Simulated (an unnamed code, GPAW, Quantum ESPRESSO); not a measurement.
## Simulated XPS, UPS and emission spectra of Al2Cu

Aim: the valence spectrum of Al2Cu from He I to hard X-rays, and which orbitals make each feature.

Main program and level: unnamed code, Quantum ESPRESSO 7.5 and GPAW 26.7.0; DFT, LDA, plane-wave PAW, default files, scalar-relativistic, in the first sound run; inputs show where later runs differ.

This is a report of a sequence of runs, with most program output left out.

## (1) Set-up

The structure is tetragonal, space group I4/mcm (No. 140). The conventional cell has a = 6.067 Å, b = 6.067 Å, c = 4.877 Å, α = 90.00°, β = 90.00°, γ = 90.00°. Cu has 2 Cu at 2.44 Å and 8 Al at 2.59 Å nearest. Nearest to Al lie 4 Cu at 2.59 Å and 1 Al at 2.71 Å. Farther neighbours are not listed.

## (2) Self-consistent run, DOS and bands

The base run gives the projected DOS, from which the spectra are built. The DOS is taken on a denser mesh than the density.

Contents of input.yaml:

```yaml
crystal:
  lattice:
    - [-3.0335, 3.0335, 2.4385]
    - [3.0335, -3.0335, 2.4385]
    - [3.0335, 3.0335, -2.4385]
  atoms:
    - { symbol: Cu, position: [0.25, 0.25, 0.0] }
    - { symbol: Cu, position: [0.75, 0.75, 0.0] }
    - { symbol: Al, position: [0.3419, 0.1581, 0.5] }
    - { symbol: Al, position: [0.8419, 0.3419, 0.1838] }
    - { symbol: Al, position: [0.6581, 0.8419, 0.5] }
    - { symbol: Al, position: [0.1581, 0.6581, 0.8162] }
kpoints:
  mp_grid: { grid: [10, 10, 10] }
  band_path:
    path:
      - [[0.0, 0.0, 0.0], [0.0, 0.0, 0.5], [-0.5, 0.5, 0.5], [0.0, 0.0, 0.0], [0.411546, 0.411546, -0.411546]]
      - [[-0.411546, 0.588454, 0.411546], [-0.5, 0.5, 0.5]]
      - [[0.0, 0.0, 0.5], [0.25, 0.25, 0.25], [0.0, 0.5, 0.0], [0.0, 0.0, 0.0]]
    npoints: 11
scf:
  occupations: { method: fermi_dirac, width: 0.05 }
  n_extra_bands: 16
hamiltonian:
  xc: lda
  pseudopotentials: { kind: paw }
output:
  forces: true
  stress: true
  dos:
    projected: true
    de: 0.05
    e_range: [-36, 12]
    nscf_kmesh: { grid: [16, 16, 16] }
  fatbands: true
  write_density: true
  write_potential: true
  elf: true
  volumetric_format: npy
```

On the command line:

```
> dft run input.yaml --threads 4 --pin off --max-ram 12288MiB --backend cpu --events-out ev --progress --plain --runs-dir out
```

Elapsed: 12 s, on 4 threads of Intel Xeon Platinum 8488C (Sapphire Rapids), shared host; peak memory 0.97 GiB; 46 s of CPU time.

This step gave:

* free energy: -15163.9759 eV
* energy at zero smearing: -15163.9679 eV
* smearing term TS: 0.01599 eV
* Fermi energy: 10.03 eV
* symmetry operations: 16
* pressure: -6.457 GPa
* zero of energy: Fermi level
* share of occupied states in no projected shell: 0.0098 of the occupied states in the window
* DOS at the Fermi level: 2.024 states/eV/cell

Electronic bands along the path, in eV, zero at the Fermi level; # counts the bands kept:

```csv
point,#13,#14,#15,#16,#17,#18,#19,#20
Γ,-2.89,-1.99,-1.33,-1.13,-1.13,-0.77,-0.43,0.11
0.45 of the way,-2.37,-2.06,-2.05,-1.32,-0.84,-0.83,1.46,1.71
X,-2.79,-2.72,-1.42,-1.24,-1.03,-0.64,0.79,1.21
0.45 of the way,-3.20,-3.19,-2.71,-2.02,0.17,0.36,3.49,3.62
M,-3.32,-3.20,-3.20,-1.78,2.50,2.96,2.96,3.36
0.45 of the way,-3.19,-3.19,-1.92,-1.75,0.29,0.56,1.62,2.19
Γ,-2.89,-1.99,-1.33,-1.13,-1.13,-0.77,-0.43,0.11
0.55 of the way,-3.12,-3.12,-2.91,-1.05,-1.05,-1.05,0.01,4.21
Z,-3.29,-3.23,-3.23,-1.02,1.46,1.77,1.77,2.04
jump to Z0,-3.29,-3.23,-3.23,-1.02,1.46,1.77,1.77,2.04
0.55 of the way,-3.31,-3.21,-3.21,-1.63,2.20,2.59,2.59,2.83
M,-3.32,-3.20,-3.20,-1.78,2.50,2.96,2.96,3.36
jump to X,-2.79,-2.72,-1.42,-1.24,-1.03,-0.64,0.79,1.21
0.45 of the way,-3.37,-3.36,-0.83,-0.82,0.78,1.01,1.24,1.41
P,-3.72,-3.72,0.40,0.40,0.78,0.78,1.89,1.89
0.45 of the way,-3.56,-3.56,-1.02,-1.02,0.40,0.40,2.60,2.60
N,-3.06,-3.06,-2.57,-2.57,0.23,0.23,4.01,4.01
0.45 of the way,-3.07,-2.64,-2.53,-2.17,-0.61,0.12,1.01,2.17
Γ,-2.89,-1.99,-1.33,-1.13,-1.13,-0.77,-0.43,0.11
```

Of the projections kept (Cu s, Cu d, Al s, Al p, not projected), the largest for each band there; the rest of the weight can lie on other orbitals:

```csv
point,#13,#14,#15,#16,#17,#18,#19,#20
Γ,Al p 0.78,Al p 0.59,Al p 0.91,Al p 0.97,Al p 0.97,Al p 0.78,Al s 0.83,Al p 0.88
X,Al p 0.52,Al p 0.99,Al p 0.96,Al p 0.93,Al s 0.78,Al p 0.45,Al p 0.43,Cu s 0.33
M,Cu d 0.81,Cu d 1.00,Cu d 1.00,Cu d 0.68,Al p 0.74,Al p 0.69,Al p 0.69,Al p 0.90
Γ,Al p 0.78,Al p 0.59,Al p 0.91,Al p 0.97,Al p 0.97,Al p 0.78,Al s 0.83,Al p 0.88
Z,Cu d 0.80,Cu d 0.98,Cu d 0.98,Al p 0.36,Al p 0.62,Al p 0.52,Al p 0.52,Al p 0.48
Z0,Cu d 0.80,Cu d 0.98,Cu d 0.98,Al p 0.36,Al p 0.62,Al p 0.52,Al p 0.52,Al p 0.48
```

The DOS has structure finer than the step of the table below, so its rows give means over 1 eV, whole bins alone (the curve runs from -12.2 to 9.32 eV). Peaks (eV: height): total -4.1: 20.8, -3.2: 10.8; Cu 3d -4.1: 18.9, -3.2: 9.34; Al 3p -1.8: 1.39, -0.6: 1.57, 2.5: 1.55, 7.7: 2.15; Al 3s -5.3: 0.847, -0.6: 0.602, 2.5: 0.742, 3.5: 0.690; Cu 4s -4.5: 0.276, 2.5: 0.312, 4.5: 0.262, 7.7: 0.343.

* holds the states left over by the projection beside any projected weight of its own. DOS against E, zero at the Fermi level; means over each step; values in states/eV/cell:

```csv
E (eV),total,Cu 3d,Al 3p,Al 3s,Cu 4s,Cu 4p*
-11,0.0327,0,0.00265,0.0168,0.0132,3.2e-5
-10,0.499,8.9e-4,0.147,0.205,0.145,9.1e-4
-9,0.831,0.00751,0.373,0.273,0.175,0.00268
-8,1.08,0.0280,0.545,0.351,0.153,0.00579
-7,1.41,0.109,0.714,0.431,0.143,0.0100
-6,2.09,0.513,0.863,0.566,0.134,0.0176
-5,5.86,4.24,0.889,0.532,0.171,0.0270
-4,11.2,9.84,0.906,0.270,0.154,0.0520
-3,5.32,3.73,1.05,0.414,0.0747,0.0541
-2,2.31,0.561,1.23,0.385,0.0790,0.0582
-1,2.19,0.262,1.33,0.433,0.0855,0.0784
0,2.05,0.186,1.21,0.465,0.0880,0.106
1,1.72,0.107,1.02,0.383,0.0732,0.136
2,2.28,0.119,1.11,0.557,0.258,0.233
3,2.68,0.0901,1.35,0.616,0.241,0.385
4,2.57,0.0556,1.29,0.531,0.228,0.458
5,2.80,0.0432,1.44,0.441,0.224,0.647
6,2.80,0.0303,1.42,0.361,0.202,0.782
7,3.10,0.0272,1.68,0.249,0.219,0.925
8,3.06,0.0181,1.57,0.146,0.246,1.08
```

This run's widths, added to any smearing of the DOS itself: Gaussian 0.15 eV, Lorentzian 0.05 eV plus 0.05 an eV of depth. Intensity against binding energy, zero at the Fermi level; values in % of the maximum within 13 eV:

```csv
binding energy (eV),21.2 eV,40.8 eV,400 eV,1486.7 eV,5414.7 eV
-1,0.316,0.314,0.286,0.323,0.571
0,2.85,2.80,1.79,3.01,10.9
1,5.25,5.34,3.56,5.43,17.5
2,8.73,8.82,7.10,8.93,20.9
3,30.1,30.0,28.8,30.3,39.9
4,98.2,98.2,98.2,98.2,98.5
5,36.7,36.4,35.3,37.3,51.3
6,8.56,8.25,6.74,9.21,26.0
7,3.99,3.78,2.52,4.62,19.4
8,2.51,2.32,1.33,3.15,16.3
9,1.77,1.59,0.859,2.43,14.4
10,1.15,0.968,0.537,1.68,10.6
11,0.340,0.301,0.213,0.449,2.28
12,-,0.162,0.131,0.202,0.740
```

Maxima picked by a test of local sharpness, so broad peaks and shoulders can be missing; peaks within 0.45 eV of a curve's cut are left out. Valence peaks, by row:

```csv
photon energy (eV),binding energy (eV),height (% of the maximum within 13 eV),main shell,its share (%)
21.2,4,100,Cu 3d,97.99
21.2,3.3,55.79,Cu 3d,95.72
21.2,0.55,6.45,Cu 3d,44.62
40.8,4,100,Cu 3d,97.9
40.8,3.3,55.62,Cu 3d,95.91
40.8,0.55,6.379,Cu 3d,45.08
400,4,100,Cu 3d,99.26
400,3.3,54.89,Cu 3d,98.54
400,0.6,4.136,Cu 3d,70.83
1487,4,100,Cu 3d,97.56
1487,3.3,55.87,Cu 3d,95.16
1487,0.55,6.824,Cu 3d,41.99
5415,4,100,Cu 3d,85.04
5415,3.3,61.54,Cu 3d,75.3
5415,0.55,24.39,Al 3s,65.88
```

The intensity has structure finer than the step of the table below, so its rows give means over 0.5 eV, whole bins alone (the curve runs from -12.2 to 1.43 eV). Peaks (eV: height): Cu L-alpha -4.08: 99.6; Al K-beta -0.68: 100.0; Al K-beta, E along x -0.88: 104; Al K-beta, E along y -0.88: 104; Al K-beta, E along z -1.88: 99.0, -0.57: 96.4.

Shapes are the site's partial DOS without matrix elements, which overweights lines from ligand s bands. Intensity against emission energy less the core level's binding energy, zero at the Fermi level; means over each step; values in % of the unpolarised maximum:

```csv
emission energy less the core level's binding energy (eV),Cu L-alpha,Al K-beta,"Al K-beta, E along x","Al K-beta, E along y","Al K-beta, E along z","Al L2,3"
-11.5,0.584,3.03,3.02,3.02,3.04,2.79
-11.0,0.678,4.57,4.54,4.54,4.62,6.16
-10.5,0.799,7.96,7.89,7.89,8.12,16.8
-10.0,0.959,13.7,13.6,13.6,14.0,28.3
-9.5,1.18,20.7,20.6,20.6,21.1,35.4
-9.0,1.49,27.8,27.7,27.7,28.2,40.4
-8.5,1.94,34.3,34.0,34.0,35.0,45.3
-8.0,2.61,40.5,40.2,40.2,41.1,51.8
-7.5,3.68,46.8,46.4,46.4,47.6,58.5
-7.0,5.45,52.7,52.1,52.1,53.7,64.4
-6.5,8.64,58.0,57.4,57.4,59.2,72.7
-6.0,15.1,63.2,63.0,63.0,63.6,83.3
-5.5,28.9,66.7,67.9,67.9,64.3,95.2
-5.0,51.4,67.2,70.6,70.6,60.5,80.2
-4.5,78.4,70.4,74.7,74.7,61.9,47.2
-4.0,96.6,71.1,76.0,76.0,61.4,43.6
-3.5,76.3,69.8,75.4,75.4,58.5,55.7
-3.0,47.5,79.0,84.1,84.1,68.9,64.2
-2.5,23.8,85.3,87.3,87.3,81.4,60.1
-2.0,14.2,92.2,90.3,90.3,95.8,60.9
-1.5,9.44,92.4,94.2,94.2,88.6,56.9
-1.0,6.70,96.6,102,102,84.7,64.4
-0.5,5.26,95.2,95.2,95.2,92.9,85.6
0.0,3.45,54.8,51.9,51.9,53.4,41.7
0.5,2.02,16.0,15.2,15.2,15.1,1.70
1.0,1.44,7.16,7.07,7.07,6.81,0.819
```

Shapes are the site's partial DOS without matrix elements, which overweights lines from ligand s bands. Emission peaks, by row:

```csv
line,energy (eV),height (%)
Cu L-alpha,-4.05,100
Al K-beta,-5.35,67.29
Al K-beta,-4.15,72.49
Al K-beta,-1.85,93.89
Al K-beta,-0.7,100
"Al K-beta, E along x",-4.15,77.09
"Al K-beta, E along x",-0.85,103.6
"Al K-beta, E along y",-4.15,77.09
"Al K-beta, E along y",-0.85,103.6
"Al K-beta, E along z",-5.65,65.17
"Al K-beta, E along z",-4.2,63.3
"Al K-beta, E along z",-1.9,99.01
"Al K-beta, E along z",-0.55,96.57
"Al L2,3",-5.3,100
"Al L2,3",-3,65.31
"Al L2,3",-2.05,61.86
"Al L2,3",-0.5,89.02
```

Valence density in the ab plane of the conventional cell at fractional z = 0.000, with atoms of Al within 0.2 Å of it. It is the smooth field of the valence electrons, not physical close to the nuclei.

Ten even steps from '_' (0.07 e/Å³) to '@' (0.34 e/Å³), each cell a mean:
```
@@##++==------++****++--==++**##%%
##**++--::::::--++==..__::++******
****++==--::..::==--______==++==++
++++==----::::::====..__..--------
==--....::------==++++==----::::--
==..____::++====++****++--::..::--
++--____--******####**==--::::::==
****----++****%%@@%%**++------==++
**++========**%%@@@@##++++====++**
++==--::--==++##%%##****++--..--**
==--....::==++****++++++==..____==
==::..::--==++**++======--______--
==::::----::::==++--::----::::--++
========::____::==--::::::--++****
**++++++::____::==--::..::--++****
%%##****==::::==**++--::::--==**%%
@@%%**++++====******++======++##@@
```
Columns run along a (6.1 Å), rows up along b (6.1 Å), edges of the conventional cell, whose origin can differ from the input's. Atoms in or near the plane, at fractional coordinates: Al at (0.66, 0.84), Al at (0.84, 0.34), Al at (0.34, 0.16), Al at (0.16, 0.66).

Electrostatic potential energy in the ab plane of the conventional cell at fractional z = 0.000, with atoms of Al within 0.2 Å of it. With pseudopotentials it is smooth inside the atoms' cores, unlike the true potential.

Ten even steps from '_' (-8 eV) to '@' (11 eV), each cell a mean:
```
%%@@@@@@@@%%%%%%##==____..++%%@@%%
@@@@@@@@@@@@@@@@**__..==....##@@@@
@@##****%%@@@@@@++__==##--__**@@@@
##--____--##@@@@**....--__..##@@@@
==__::::__==%%@@%%++..__..++%%@@%%
::..**++__--%%@@@@%%##**##%%@@@@%%
--__----__==%%@@@@@@@@@@@@@@@@@@%%
**::____::##@@@@%%%%@@@@@@%%%%%%%%
%%##****##@@@@@@%%%%@@@@##==::--**
##@@@@@@@@@@@@@@@@@@@@##--______::
**@@@@@@@@%%%%%%@@@@@@**__::**--__
**@@@@%%**----**%%@@@@**__::**--__
%%@@@@**..______++@@@@%%--______::
@@@@%%--__==++__--%%@@@@##==--==##
@@@@%%--__++++__::%%@@@@@@%%%%%%@@
@@@@%%++________++%%@@@@@@@@@@@@@@
%%@@@@%%++::::++##%%****##%%@@@@%%
```
Columns run along a (6.1 Å; values clipped at the 3rd and 97th percentile), rows up along b (6.1 Å), edges of the conventional cell, whose origin can differ from the input's. Atoms in or near the plane, at fractional coordinates: Al at (0.66, 0.84), Al at (0.84, 0.34), Al at (0.34, 0.16), Al at (0.16, 0.66).

ELF in the ab plane of the conventional cell at fractional z = 0.000, with atoms of Al within 0.2 Å of it. It is the smooth field of the valence electrons, not physical close to the nuclei.

Values, 9 rows by 16 columns, each cell a mean:
```
0.31 0.36 0.41 0.42 0.36 0.37 0.51 0.70 0.75 0.50 0.22 0.20 0.49 0.56 0.41 0.31
0.50 0.56 0.51 0.42 0.32 0.26 0.28 0.43 0.43 0.13 0.13 0.09 0.26 0.50 0.44 0.41
0.43 0.19 0.13 0.09 0.26 0.45 0.40 0.42 0.52 0.53 0.42 0.34 0.32 0.29 0.29 0.41
0.67 0.34 0.14 0.13 0.42 0.57 0.44 0.34 0.35 0.41 0.45 0.42 0.33 0.31 0.43 0.62
0.83 0.73 0.51 0.42 0.48 0.45 0.35 0.28 0.26 0.32 0.43 0.52 0.44 0.38 0.60 0.81
0.60 0.44 0.29 0.28 0.38 0.48 0.49 0.43 0.37 0.40 0.53 0.51 0.14 0.13 0.12 0.42
0.46 0.35 0.32 0.33 0.24 0.25 0.35 0.50 0.47 0.37 0.38 0.36 0.17 0.16 0.23 0.41
0.41 0.42 0.52 0.46 0.10 0.15 0.10 0.32 0.53 0.37 0.25 0.27 0.39 0.50 0.54 0.49
0.28 0.33 0.46 0.56 0.40 0.28 0.49 0.77 0.81 0.68 0.48 0.40 0.43 0.42 0.36 0.29
```
Columns run along a (6.1 Å), rows up along b (6.1 Å), edges of the conventional cell, whose origin can differ from the input's. Atoms in or near the plane, at fractional coordinates: Al at (0.66, 0.84), Al at (0.84, 0.34), Al at (0.34, 0.16), Al at (0.16, 0.66).

The spectra weight each projected shell by its atomic cross section (Dirac–Hartree–Slater) and angular factor, for linear light with the analyser at 30° from the polarisation. Broadening, on top of any smearing of the DOS itself: a Gaussian of 0.15 eV and a Lorentzian of 0.05 eV plus 0.05 times the binding energy (full widths), Fermi edge at 300 K. Curves are cut 10 eV under the photon energy, above any shell that the free atom's threshold puts out of reach, or at the lower edge of the window: 11.2 eV at 21.2 eV, 12.2 eV at 40.8 eV, 12.2 eV at 400 eV, 12.2 eV at 1486.7 eV and 12.2 eV at 5414.7 eV. A star in tables and legends marks shells that hold the states left over by the projection (1.0 % of the filled ones), a stand-in for orbitals that the files don't project on. Dipole terms alone, which is rough above 3 keV; no background, satellites or final-state effects.

How the area divides among the shells (%):

```csv
shell,21.2 eV,40.8 eV,400 eV,1486.7 eV,5414.7 eV
Cu 4s,0.5,0.5,0.5,3.0,18.1
Cu 3d,86.7,87.3,95.1,84.1,43.3
Al 3s,9.2,6.0,2.7,11.0,36.8
Al 3p,3.3,6.1,1.7,1.9,1.5
```

Cross sections used, in Mb an electron:

```csv
shell,21.2 eV,40.8 eV,400 eV,1486.7 eV,5414.7 eV
Cu 4s,0.027,0.035,0.0027,2.8e-4,1.9e-5
Cu 3d,0.80,1.00,0.051,8.0e-4,5.5e-6
Al 3s,0.15,0.15,0.0054,3.5e-4,1.3e-5
Al 3p,0.070,0.10,0.0019,4.0e-5,4.4e-7
```

At this lattice the functional leaves a pressure of -6.5 GPa, which narrows the bands against the functional's own equilibrium. At the Fermi level the DOS is 2.02 states/eV a cell, and on the broadened curves Al 3p holds 59 % of the total there.

## (3) With PBEsol

This step: DFT, PBEsol, plane-wave PAW, default files, scalar-relativistic (unnamed code).

The run is repeated with PBEsol on the same cell, to see how much the levels hang on the functional.

input.yaml: that of step 2 with these lines changed.

```diff
@@ -24,3 +24,3 @@
 hamiltonian:
-  xc: lda
+  xc: pbesol
   pseudopotentials: { kind: paw }
@@ -35,5 +35 @@
   fatbands: true
-  write_density: true
-  write_potential: true
-  elf: true
-  volumetric_format: npy
```

Elapsed: 11 s, on 4 threads; peak memory 0.87 GiB.

Numbers from this step:

```
free energy                                    : -15276.7634 eV
energy at zero smearing                        : -15276.7554 eV
smearing term TS                               : 0.01595 eV
Fermi energy                                   : 10.20 eV
pressure                                       : -3.553 GPa
share of occupied states in no projected shell : 0.0101 of the occupied states in the window
DOS at the Fermi level                         : 2.022 states/eV/cell
```

Electronic bands along the path, in eV, zero at the Fermi level; # counts the bands kept:

```csv
point,#13,#14,#15,#16,#17,#18,#19,#20
Γ,-2.92,-1.98,-1.36,-1.16,-1.16,-0.79,-0.35,0.07
0.45 of the way,-2.40,-2.09,-2.08,-1.33,-0.84,-0.81,1.47,1.68
X,-2.81,-2.76,-1.45,-1.27,-0.97,-0.63,0.78,1.23
0.45 of the way,-3.15,-3.14,-2.70,-2.02,0.17,0.38,3.48,3.60
M,-3.28,-3.15,-3.15,-1.76,2.52,2.93,2.93,3.35
0.45 of the way,-3.15,-3.15,-1.91,-1.75,0.26,0.57,1.61,2.22
Γ,-2.92,-1.98,-1.36,-1.16,-1.16,-0.79,-0.35,0.07
0.55 of the way,-3.10,-3.10,-2.88,-1.06,-1.06,-1.05,0.04,4.22
Z,-3.25,-3.18,-3.18,-1.02,1.48,1.76,1.76,2.06
jump to Z0,-3.25,-3.18,-3.18,-1.02,1.48,1.76,1.76,2.06
0.55 of the way,-3.28,-3.16,-3.16,-1.62,2.22,2.57,2.57,2.84
M,-3.28,-3.15,-3.15,-1.76,2.52,2.93,2.93,3.35
jump to X,-2.81,-2.76,-1.45,-1.27,-0.97,-0.63,0.78,1.23
0.45 of the way,-3.33,-3.32,-0.85,-0.83,0.79,0.99,1.24,1.42
P,-3.68,-3.68,0.40,0.40,0.76,0.76,1.86,1.86
0.45 of the way,-3.52,-3.52,-1.02,-1.02,0.40,0.40,2.60,2.60
N,-3.04,-3.04,-2.55,-2.55,0.23,0.23,4.02,4.02
0.45 of the way,-3.04,-2.62,-2.52,-2.17,-0.61,0.11,1.01,2.19
Γ,-2.92,-1.98,-1.36,-1.16,-1.16,-0.79,-0.35,0.07
```

Of the projections kept (Cu s, Cu d, Al s, Al p, not projected), the largest for each band there; the rest of the weight can lie on other orbitals:

```csv
point,#13,#14,#15,#16,#17,#18,#19,#20
Γ,Al p 0.78,Al p 0.59,Al p 0.91,Al p 0.97,Al p 0.97,Al p 0.79,Al s 0.84,Al p 0.88
X,Al p 0.52,Al p 0.99,Al p 0.96,Al p 0.92,Al s 0.77,Al p 0.45,Al p 0.42,Cu s 0.33
M,Cu d 0.82,Cu d 1.00,Cu d 1.00,Cu d 0.69,Al p 0.73,Al p 0.69,Al p 0.69,Al p 0.89
Γ,Al p 0.78,Al p 0.59,Al p 0.91,Al p 0.97,Al p 0.97,Al p 0.79,Al s 0.84,Al p 0.88
Z,Cu d 0.81,Cu d 0.98,Cu d 0.98,Al p 0.36,Al p 0.62,Al p 0.52,Al p 0.52,Al p 0.48
Z0,Cu d 0.81,Cu d 0.98,Cu d 0.98,Al p 0.36,Al p 0.62,Al p 0.52,Al p 0.52,Al p 0.48
```

The two runs compared:

```csv
quantity,this run,base run,difference
DOS at the Fermi level (states/eV/cell),2.0223,2.0243,-0.00200
```

Of the bands kept, 5 cross the Fermi level on this path.

(Continued in part 2 of 2.)

[Logs are printed without paths, hosts, clocks, repeated set-up lines and the standing remarks that a program may print on its own settings, such as how far it seeks lower states.]

[Hosts, paths, dates, database ids (printed as entryN), source tags and the programs' standing remarks are cut or masked in the printed files.]

[Maps of the electrostatic potential energy from the unnamed code leave out the sawtooth potential of an applied field or a dipole correction, so their vacuum need not be flat; work functions include it.]

[Peak lists hold at most the 14 tallest peaks of each spectrum; further lines can be left out.]
